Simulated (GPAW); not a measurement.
# Calculated records

### 1T-PdSTe monolayer: work function by functional and basis

The cell holds 3 atoms: 1 Te, 1 Pd and 1 S. Cell: a = 3.800 Å, b = 3.800 Å, c = 20.617 Å, α = 90.0°, β = 90.0°, γ = 120.0°. Vacuum lies along c.

| Item | Value |
| --- | --- |
| method | GPAW, PAW setups; slab in vacuum (and 2 further levels or steps) |
| program | GPAW 26.7.0 |
| settings of one run | mode pw, cutoff 400 eV, PBE, k mesh (9, 9), fermi-dirac smearing, smearing width 0.05 eV, nbands 160, dipole on, probe 6.8 Å, vac 9 Å |
| cost | 9 runs, 16 min in all on 1 thread of Arm Neoverse V2, shared host (the runs of this entry) |
| notes | The levels nearest the Fermi level on the mesh lie 0.455 eV apart, so the slab is gapped there: the smearing puts the Fermi level inside the gap, and from either face the ionisation energy is the work function plus 0.24 eV. Both are Kohn-Sham levels on the mesh, and semilocal gaps are too small, so the affinity tends to come out too large and the ionisation energy too small. Work functions of a gapped slab move with the place of the Fermi level in the gap; over the runs without a planted fault the highest filled level on the mesh lies 6.10 (revPBE) to 6.58 eV (vdW-DF2) under the upper vacuum level. The relaxation of atoms and cell ran in a fully periodic cell without the dipole layer, so the atoms of this polar layer felt a small spurious field. The layer’s cell and atoms come from the relaxation; spin-orbit coupling and temperature are left out. |
| work function, upper and lower face (Fermi level placed in the gap by the smearing) | 5.936 and 4.468 eV |
| ionisation energy from the upper face (highest filled level on the mesh) | 6.18 eV |
| electron affinity from the upper face (lowest empty Kohn-Sham level on the mesh) | 5.72 eV |
| dipole along the normal | -0.102 e Å |

With plane waves and PBE the ionisation energy from the upper face is 6.18 eV and the Kohn-Sham electron affinity 5.72 eV. The two faces differ by 1.5 eV, the step that the slab's dipole makes (e p/(ε0 A) gives 1.5 eV), so the dipole layer is needed.

[Hosts, paths, dates, database ids (printed as entryN), source tags and the programs' standing remarks are cut or masked in the printed files.]
